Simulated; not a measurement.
## Band gap of HfS2/HfS2 (1T bilayer) from density functionals to GW

What gap does each level of theory give for HfS2/HfS2 (1T bilayer), and in what time?

Calculated with an electronic-structure code; density functionals, hybrids and G0W0, plane waves, PAW.

### 1. The structure

The cell holds 6 atoms: 2 Hf and 4 S. Its edges and angles: a = 3.564 Å, b = 3.564 Å, c = 40.200 Å, α = 90.0°, β = 90.0°, γ = 120.0°. Regions: layer 1 (HfS2), 3 atoms (1 Hf and 2 S); layer 2 (HfS2), 3 atoms (1 Hf and 2 S). Vacuum lies along c.

Coordinates:

```cif
data_structure
_symmetry_space_group_name_H-M 'P 1'
_symmetry_Int_Tables_number 1
_cell_length_a 3.5640
_cell_length_b 3.5640
_cell_length_c 40.2000
_cell_angle_alpha 90.000
_cell_angle_beta 90.000
_cell_angle_gamma 120.000
_cell_volume 442.22
loop_
_atom_site_label
_atom_site_type_symbol
_atom_site_fract_x
_atom_site_fract_y
_atom_site_fract_z
_atom_site_occupancy
Hf1 Hf 0.00000 0.00000 0.43036 1
S2 S 0.33333 0.66667 0.46656 1
S3 S 0.66667 0.33333 0.39414 1
Hf4 Hf 0.00000 0.00000 0.56964 1
S5 S 0.33333 0.66667 0.60586 1
S6 S 0.66667 0.33333 0.53344 1
```

The structure was relaxed with PBEsol-D3(BJ). At the settings of the band run the largest force is still 0.08 eV/Å. The runs that relaxed it are not among those shown. Spin-orbit coupling is left out unless a step names it. The Coulomb interaction is cut off across the vacuum.

The logs state that the PAW files were generated under PBE.

### 2. PBEsol on the 6×6×1 mesh

Levels along a band path and on the mesh show where this functional puts the band edges.

This step: DFT, PBEsol, plane waves, PAW; PAW set soft_1.

The input, input.yaml:

```yaml
crystal:
  lattice:
    - [3.5640158242, 0.0, 0.0]
    - [-1.7820079121, 3.0865282433, 0.0]
    - [0.0, 0.0, 40.2]
  atoms:
    - { symbol: Hf, position: [0.0, 0.0, 0.4303632353] }
    - { symbol: S, position: [0.3333333333, 0.6666666667, 0.4665628858] }
    - { symbol: S, position: [0.6666666667, 0.3333333333, 0.3941438441] }
    - { symbol: Hf, position: [0.0, 0.0, 0.5696367647] }
    - { symbol: S, position: [0.3333333333, 0.6666666667, 0.6058561559] }
    - { symbol: S, position: [0.6666666667, 0.3333333333, 0.5334371142] }
  periodic: [true, true, false]
kpoints:
  mp_grid: { grid: [6, 6, 1] }
  band_path:
    path:
      - [0, 0, 0]
      - [0.5, 0, 0]
      - [0.3333333333333, 0.3333333333333, 0]
      - [0, 0, 0]
    npoints: 10
hamiltonian:
  xc: pbesol
  pseudopotentials: { kind: paw, paw: { folder: soft_1 }, xc_functional: pbe }
scf:
  occupations: { method: fermi_dirac, width: 0.02 }
  n_extra_bands: 6
output:
  eigenvalues: true
  forces: true
  stress: true
  write_density: true
  write_potential: true
  elf: true
  volumetric_format: npy
```

Started as:

```console
$ dft run input.yaml --threads 8 --pin off --max-ram 17510MiB --backend cpu --events-out ev --progress --plain --runs-dir out
```

Numbers of over 12 decimals in the logs are rounded to 6 here.

Output:

```text
scf.n_extra_bands = 6 over 38 filled bands (N_el = 76.0): the run solves 44 bands
Engine: dft, aarch64-unknown-linux-gnu
Pseudopotentials: kind: paw
Pseudopotential: Hf, paw, valence charge 26, recommended cutoff 420 eV (normal), soft_1/Hf.paw
Pseudopotential: S, paw, valence charge 6, recommended cutoff 420 eV (normal), soft_1/S.paw
Functional definition: PBEsol
  exchange = pbesol_x
  correlation = pbesol_c
Crystal: 6 atoms, lattice volume = 442.218 Å³
Basis set: ecut = 420 eV, 8505 PW (Γ), exchange–correlation on 48×48×540 points (8 copies of the dense FFT grid, shifted against one another)
Bands: 44, of which v1, the nominal top of the filled ones, is band 38 counted from 1 (37 counted from 0)
Symmetry: 12 space group operations
Space group: P-3m1 (ITA 164), of the structure as read, at distance tolerance 7.6e-5 Å
k-points: 7 of 36
Non-local potential: Hf, projectors of the file, l = 0: 3, l = 1: 2, l = 2: 2, l = 3: 3
Non-local potential: S, projectors of the file, l = 0: 2, l = 1: 2, l = 2: 1
PAW form: soft (Blöchl's): semilocal exchange-correlation on the pseudo side does not see the compensation charge
PAW frozen core: Hf, regenerated for the run's functional, and the local potential with it (the file was generated under x = pbe(κ = 0.804, μ = 0.219515), c = pbe(β = 0.066725))
PAW frozen core: S, regenerated for the run's functional, and the local potential with it (the file was generated under x = pbe(κ = 0.804, μ = 0.219515), c = pbe(β = 0.066725))
PAW one-centre angular grid: Hf, 590 points (default); XC on 64 Gauss nodes
PAW one-centre angular grid: S, 110 points (default); XC on 64 Gauss nodes
Initial density: superposition of atomic densities (neutral atoms: chi_scale 0, normalization atom)
Initial wavefunctions: pseudopotential atomic-orbital guess
Functional: x = pbesol(κ = 0.804, μ = 0.123457), c = pbesol(β = 0.046)
SCF iter   1: F=—  HF=-34748.139561 eV  |F-HF|=—  |Δ(HF+E_count)|=         —  Δρ=2.72e-2  dr2=4.83e0  ethr=3.10e-3  ⟨swp⟩=15.6  Hψ=2164  notcnv=0
preconditioner: auto → Resta (q_TF=auto, 2.034 Å⁻¹)  ε∞=2.6  [insulator: Δε(μ)=1.751 eV  Ē_g=10.943 eV  σ=0.020 eV  W_gap=1.00  n_scr=26 (ndim 8)  ℏωp=13.7 eV  f_vac=0.701  D(μ)=0.00/eV (n_scr^D=0)  ε∞_Penn≈2.6  vacuum switching on, ρ_ref=8.7e-3 e/Å³]
SCF iter   2: F=—  HF=-34746.723349 eV  |F-HF|=—  |Δ(HF+E_count)|=    1.42e0  Δρ=1.06e-2  dr2=5.46e-1  ethr=3.10e-3  ⟨swp⟩=4.4  Hψ=786  notcnv=0  defer=13
SCF iter   3: F=—  HF=-34746.608054 eV  |F-HF|=—  |Δ(HF+E_count)|=   1.15e-1  Δρ=5.11e-3  dr2=1.04e-1  ethr=7.18e-4  ⟨swp⟩=3.4  Hψ=700  notcnv=0  defer=13
SCF iter   4: F=—  HF=-34746.597853 eV  |F-HF|=—  |Δ(HF+E_count)|=   1.02e-2  Δρ=2.16e-3  dr2=1.25e-2  ethr=1.37e-4  ⟨swp⟩=3.9  Hψ=664  notcnv=0  defer=13
SCF iter   5: F=—  HF=-34746.599143 eV  |F-HF|=—  |Δ(HF+E_count)|=   1.29e-3  Δρ=3.57e-4  dr2=9.91e-4  ethr=1.65e-5  ⟨swp⟩=3.1  Hψ=768  notcnv=0  defer=13
SCF iter   6: F=—  HF=-34746.598634 eV  |F-HF|=—  |Δ(HF+E_count)|=   5.09e-4  Δρ=1.60e-4  dr2=2.86e-4  ethr=1.30e-6  ⟨swp⟩=2.7  Hψ=705  notcnv=0  defer=13
SCF iter   7: F=—  HF=-34746.598650 eV  |F-HF|=—  |Δ(HF+E_count)|=   1.64e-5  Δρ=8.92e-5  dr2=1.88e-4  ethr=3.76e-7  ⟨swp⟩=3.0  Hψ=493  notcnv=0  defer=13
SCF iter   8: F=—  HF=-34746.598638 eV  |F-HF|=—  |Δ(HF+E_count)|=   1.24e-5  Δρ=3.61e-5  dr2=1.21e-5  ethr=2.47e-7  ⟨swp⟩=2.7  Hψ=416  notcnv=0  defer=13
SCF iter   9: F=—  HF=-34746.598711 eV  |F-HF|=—  |Δ(HF+E_count)|=   7.30e-5  Δρ=1.18e-5  dr2=7.14e-7  ethr=1.59e-8  ⟨swp⟩=2.9  Hψ=651  notcnv=0  defer=13
SCF iter  10: F=-34746.598711 eV  HF=-34746.598711 eV  |F-HF|=6.99e-8  |Δ(HF+E_count)|=   3.77e-7  Δρ=4.02e-6  dr2=7.18e-8  ethr=1.32e-10  ⟨swp⟩=29.9  Hψ=4113  notcnv=0
SCF 1 converged in 10 iterations: F = -34746.598711 eV  dr2 = 7.18e-8
[...]
NSCF: frozen V_eff on 31 k-points
SCF converged after 10 iterations
Free energy (F): -34746.598711 eV
Harris-Foulkes:  -34746.598711 eV  (|F-HF|=6.99e-8)
Internal energy: -34746.598711 eV  (E = F + TS)
E sigma→0 (E₀):  -34746.598711 eV
Fermi energy:    -5.750123 eV
--- Per-component energies (eV) ---
  E_band       = -1573.475385
  E_kinetic    = 1236.579361
  E_local      = -333506.561192  (includes V_loc(G=0)·N_el)
  E_nonlocal   = 274.830743
  E_hartree    = 165713.281482
  E_xc         = -881.248856
  E_vxc        = -839.516042  (∫ρ·V_xc dr)
  E_paw        = -17523.447582  (= ΣΔE_a)
  E_vpaw       = -165.283481  (= ΣTr[D̂ρ^β])
  E_aug_tail   = 0.000176  (compensation charges beyond the density's cutoff)
  E_ewald      = 149937.217246
  E_core_change = 2.749910  (= ΣΔE_core)
  E_smearing   = -0.000000  (= −TS)
  E_closure    = 0.000000  (closes the sum)
  Σ components = -34746.598711   (vs F -34746.598711, Δ=0.00e0)
--- Forces (eV/Å), atoms counted from 1 ---
  atom   1  Hf    -0.00000000     0.00000000    -0.07770150
  atom   2  S      0.00000000     0.00000000    -0.03494095
  atom   3  S      0.00000000    -0.00000000    -0.05364451
  atom   4  Hf    -0.00000000    -0.00000000     0.07770150
  atom   5  S     -0.00000000     0.00000000     0.05364451
  atom   6  S      0.00000000    -0.00000000     0.03494095
  max |Σ_I F_I| component: 2.08e-17 eV/Å
--- 2D stress c σ (N/m, compression-positive) ---
        2.315403       0.000000       0.000000
        0.000000       2.315403       0.000000
        0.000000       0.000000       0.000000
  P = ½ c Tr σ = 2.3154 N/m
--- Band table (eV; the first three rows and the last of 7) ---
  k-point 0: bands = [... 34 lower, -6.3245, -6.3245, -6.1958, -6.1958, -4.3171, -4.3171, -4.2762, -4.2762, ... 2 higher]
  k-point 1: bands = [... 34 lower, -7.1059, -6.9827, -6.8129, -6.4793, -4.4837, -4.4547, -3.4695, -3.4549, ... 2 higher]
  k-point 2: bands = [... 34 lower, -7.6127, -7.4485, -7.2475, -6.9923, -5.0817, -5.0084, -2.5289, -2.4502, ... 2 higher]
  k-point 6: bands = [... 34 lower, -8.4108, -8.1616, -8.1616, -7.9982, -3.5381, -3.4004, -2.8439, -2.8439, ... 2 higher]
```

Elapsed: 4.7 s, on 8 threads of Arm Neoverse V1, shared host; peak memory 1.2 GiB.

This step gave:

- filled bands: 38
- gap: 0.8998 eV
- valence top at: Γ
- conduction bottom at: M
- least direct gap: 1.878 eV
- cell height: 40.2 Å
- thickness between outer atoms: 8.511 Å
- ionisation potential (top face): 6.196 eV
- electron affinity (top face): 5.296 eV

Over mesh and path the gap is 0.900 eV, from k = Γ to k = (0.500, 0.000, 0.000). The least direct gap found is 1.878 eV, at k = (0.300, 0.000, 0.000).

### 3. PBEsol+SOC on the 6×6×1 mesh

This run has two-component orbitals with spin-orbit coupling.

This step: DFT, PBEsol with spin-orbit coupling, plane waves, PAW; PAW set soft_1.

Edit input.yaml of step 2 so:

```diff
@@ -17,13 +17,16 @@
     path:
-      - [0, 0, 0]
-      - [0.5, 0, 0]
-      - [0.3333333333333, 0.3333333333333, 0]
-      - [0, 0, 0]
-    npoints: 10
+      - [0.0, 0.0, 0.0]
+      - [0.5, 0.0, 0.0]
+      - [0.3333333333, 0.3333333333, 0.0]
+      - [0.3, 0.0, 0.0]
+    npoints: 1
 hamiltonian:
   xc: pbesol
-  pseudopotentials: { kind: paw, paw: { folder: soft_1 }, xc_functional: pbe }
+  pseudopotentials: { kind: paw_fr, paw: { folder: soft_1 }, xc_functional: pbe }
 scf:
   occupations: { method: fermi_dirac, width: 0.02 }
-  n_extra_bands: 6
+  n_extra_bands: 12
+magnetization:
+  noncollinear: true
+  spin_orbit: true
 output:
@@ -32,5 +35 @@
   stress: true
-  write_density: true
-  write_potential: true
-  elf: true
-  volumetric_format: npy
```

Output:

```text
[...]
non-collinear run that drives no moment, with spin-orbit: no starting moment large enough to seed its density (crystal.atoms[].spin), no starting occupations that ask for one, no magnetisation constraint and no magnetic field, so the semilocal B_xc is pinned to zero
Crystal: 6 atoms, lattice volume = 442.218 Å³
Basis set: ecut = 420 eV, 8505 PW (Γ), exchange–correlation on 48×48×540 points (8 copies of the dense FFT grid, shifted against one another)
Bands: 88, of which v1, the nominal top of the filled ones, is band 76 counted from 1 (75 counted from 0)
Symmetry: 12 space group operations + 12 with time reversal
[...]
k-points: 7 of 36
Projection manifold: j_resolved (fully-relativistic pseudo-atomic orbitals)
[...]
atom   2  S      0.00000000     0.00000000    -0.04857929
  atom   3  S      0.00000000    -0.00000000    -0.03970281
  atom   4  Hf    -0.00000000    -0.00000000     0.07735735
  atom   5  S     -0.00000000     0.00000000     0.03970281
  atom   6  S      0.00000000    -0.00000000     0.04857929
  max |Σ_I F_I| component: 2.78e-17 eV/Å
--- 2D stress c σ (N/m, compression-positive) ---
        2.104791      -0.000000       0.000000
       -0.000000       2.104791       0.000000
        0.000000       0.000000       0.000000
  P = ½ c Tr σ = 2.1048 N/m
--- Band table (eV; the first three rows and the last of 7) ---
  k-point 0: bands = [... 72 lower, -6.2532, -6.2532, -6.1256, -6.1256, -4.3280, -4.3280, -4.3071, -4.3071, ... 8 higher]
  k-point 1: bands = [... 72 lower, -6.8155, -6.8155, -6.4679, -6.4679, -4.4803, -4.4803, -4.4511, -4.4511, ... 8 higher]
  k-point 2: bands = [... 72 lower, -7.2716, -7.2716, -6.9636, -6.9636, -5.0744, -5.0744, -5.0016, -5.0016, ... 8 higher]
  k-point 6: bands = [... 72 lower, -8.1561, -8.1561, -7.9736, -7.9736, -3.5395, -3.5395, -3.4093, -3.4093, ... 8 higher]
[key lines of the parts left out:]
SCF converged after 11 iterations
Magnetization: |M| = 0.0000 μB,  M = (+0.0000, +0.0000, +0.0000) μB
Free energy (F): -34783.083620 eV
Fermi energy:    -5.718580 eV
```

Run time: 26 s. Hardware: 8 threads; peak memory 3.1 GiB; 3 min of CPU time.

Numbers from this step:

```
gap                             : 0.8362 eV
valence top at                  : Γ
conduction bottom at            : M
least direct gap                : 1.798 eV
cell height                     : 40.2 Å
thickness between outer atoms   : 8.511 Å
ionisation potential (top face) : 6.126 eV
electron affinity (top face)    : 5.289 eV
```

Over mesh and listed points the gap is 0.836 eV, from k = Γ to k = (0.500, 0.000, 0.000). The least direct gap found is 1.798 eV, at k = Γ. PBEsol+SOC against PBEsol: 0.836 − 0.900 = −0.064 eV, with the same mesh, set of files (read in its fully relativistic form for the spin-orbit run) and cutoff, and both edges at the same k points. The spin-orbit run sees mesh and listed points alone, so its gap is an upper bound: the coupling can move an edge off these points, and the change over the zone, its sign included where it is small, is not known.

### 4. HSE06 on the 6×6×1 mesh

HSE06 mixes in a quarter of exact exchange at short range.

This step: DFT, HSE06, plane waves, PAW; PAW set soft_1.

Edit input.yaml of step 3 so:

```diff
@@ -23,13 +23,8 @@
 hamiltonian:
-  xc: pbesol
-  pseudopotentials: { kind: paw_fr, paw: { folder: soft_1 }, xc_functional: pbe }
+  xc: hse06
+  pseudopotentials: { kind: paw, paw: { folder: soft_1 } }
 scf:
-  occupations: { method: fermi_dirac, width: 0.02 }
-  n_extra_bands: 12
-magnetization:
-  noncollinear: true
-  spin_orbit: true
+  occupations: { method: fixed }
+  n_extra_bands: 6
 output:
   eigenvalues: true
-  forces: true
-  stress: true
```

Output:

```text
[...]
davidson cushion auto → on  (no smearing: the cushion is to keep the highest requested band from converging to the state above it; pin scf.eigensolver.cushion to override)
Crystal: 6 atoms, lattice volume = 442.218 Å³
Basis set: ecut = 420 eV, 8505 PW (Γ)
Bands: 44, of which v1, the nominal top of the filled ones, is band 38 counted from 1 (37 counted from 0)
Symmetry: 12 space group operations
[...]
k-points: 7 of 36
[...]
k-point 0: bands = [... 34 lower, -6.9745, -6.9745, -6.8394, -6.8394, -3.9284, -3.9284, -3.8843, -3.8843, ... 2 higher]
  k-point 1: bands = [... 34 lower, -7.8034, -7.6434, -7.4606, -7.1241, -4.1350, -4.0953, -3.0415, -3.0189, ... 2 higher]
  k-point 2: bands = [... 34 lower, -8.3506, -8.2029, -7.9871, -7.6952, -4.7823, -4.7217, -1.9790, -1.8895, ... 2 higher]
  k-point 6: bands = [... 34 lower, -9.2537, -8.9821, -8.9821, -8.8536, -3.0795, -2.9145, -2.3425, -2.3425, ... 2 higher]
  the weakly bound empty levels are not read free of the cell's end (exact_exchange)
[key lines of the parts left out:]
Free energy (F): -35065.176821 eV
Fermi energy:    -6.839422 eV
```

Elapsed: 91 s, on 8 threads; peak memory 7 GiB; 11 min of CPU time.

This step gave:

* gap: 1.807 eV
* valence top at: Γ
* conduction bottom at: M
* least direct gap: 2.880 eV
* ionisation potential (top face): 6.839 eV
* electron affinity (top face): 5.032 eV
* exact-exchange fraction: 0.25

Over mesh and listed points the gap is 1.807 eV, from k = Γ to k = (0.500, 0.000, 0.000). The least direct gap found is 2.880 eV, at k = (0.300, 0.000, 0.000). HSE06 against PBEsol: 1.807 − 0.900 = +0.907 eV, with the same mesh, files and cutoff, and both edges at the same k points.

(Part 1 of 2 ends here.)

[Paths, hosts, dates, memory and timing lines, banners, echoed tables and standing remarks are left out of the program output.]

[Logs are printed without paths, hosts, clocks, repeated set-up lines and the standing remarks that a program may print on its own settings, such as how far it seeks lower states.]

[Runs of the session that timed out or met a known fault of the program may be left out.]

[Cells called generated may have been cut or substituted from an entry of the Crystallography Open Database or the Materials Project.]

[Hosts, paths, dates, database ids (printed as entryN), source tags and the programs' standing remarks are cut or masked in the printed files.]
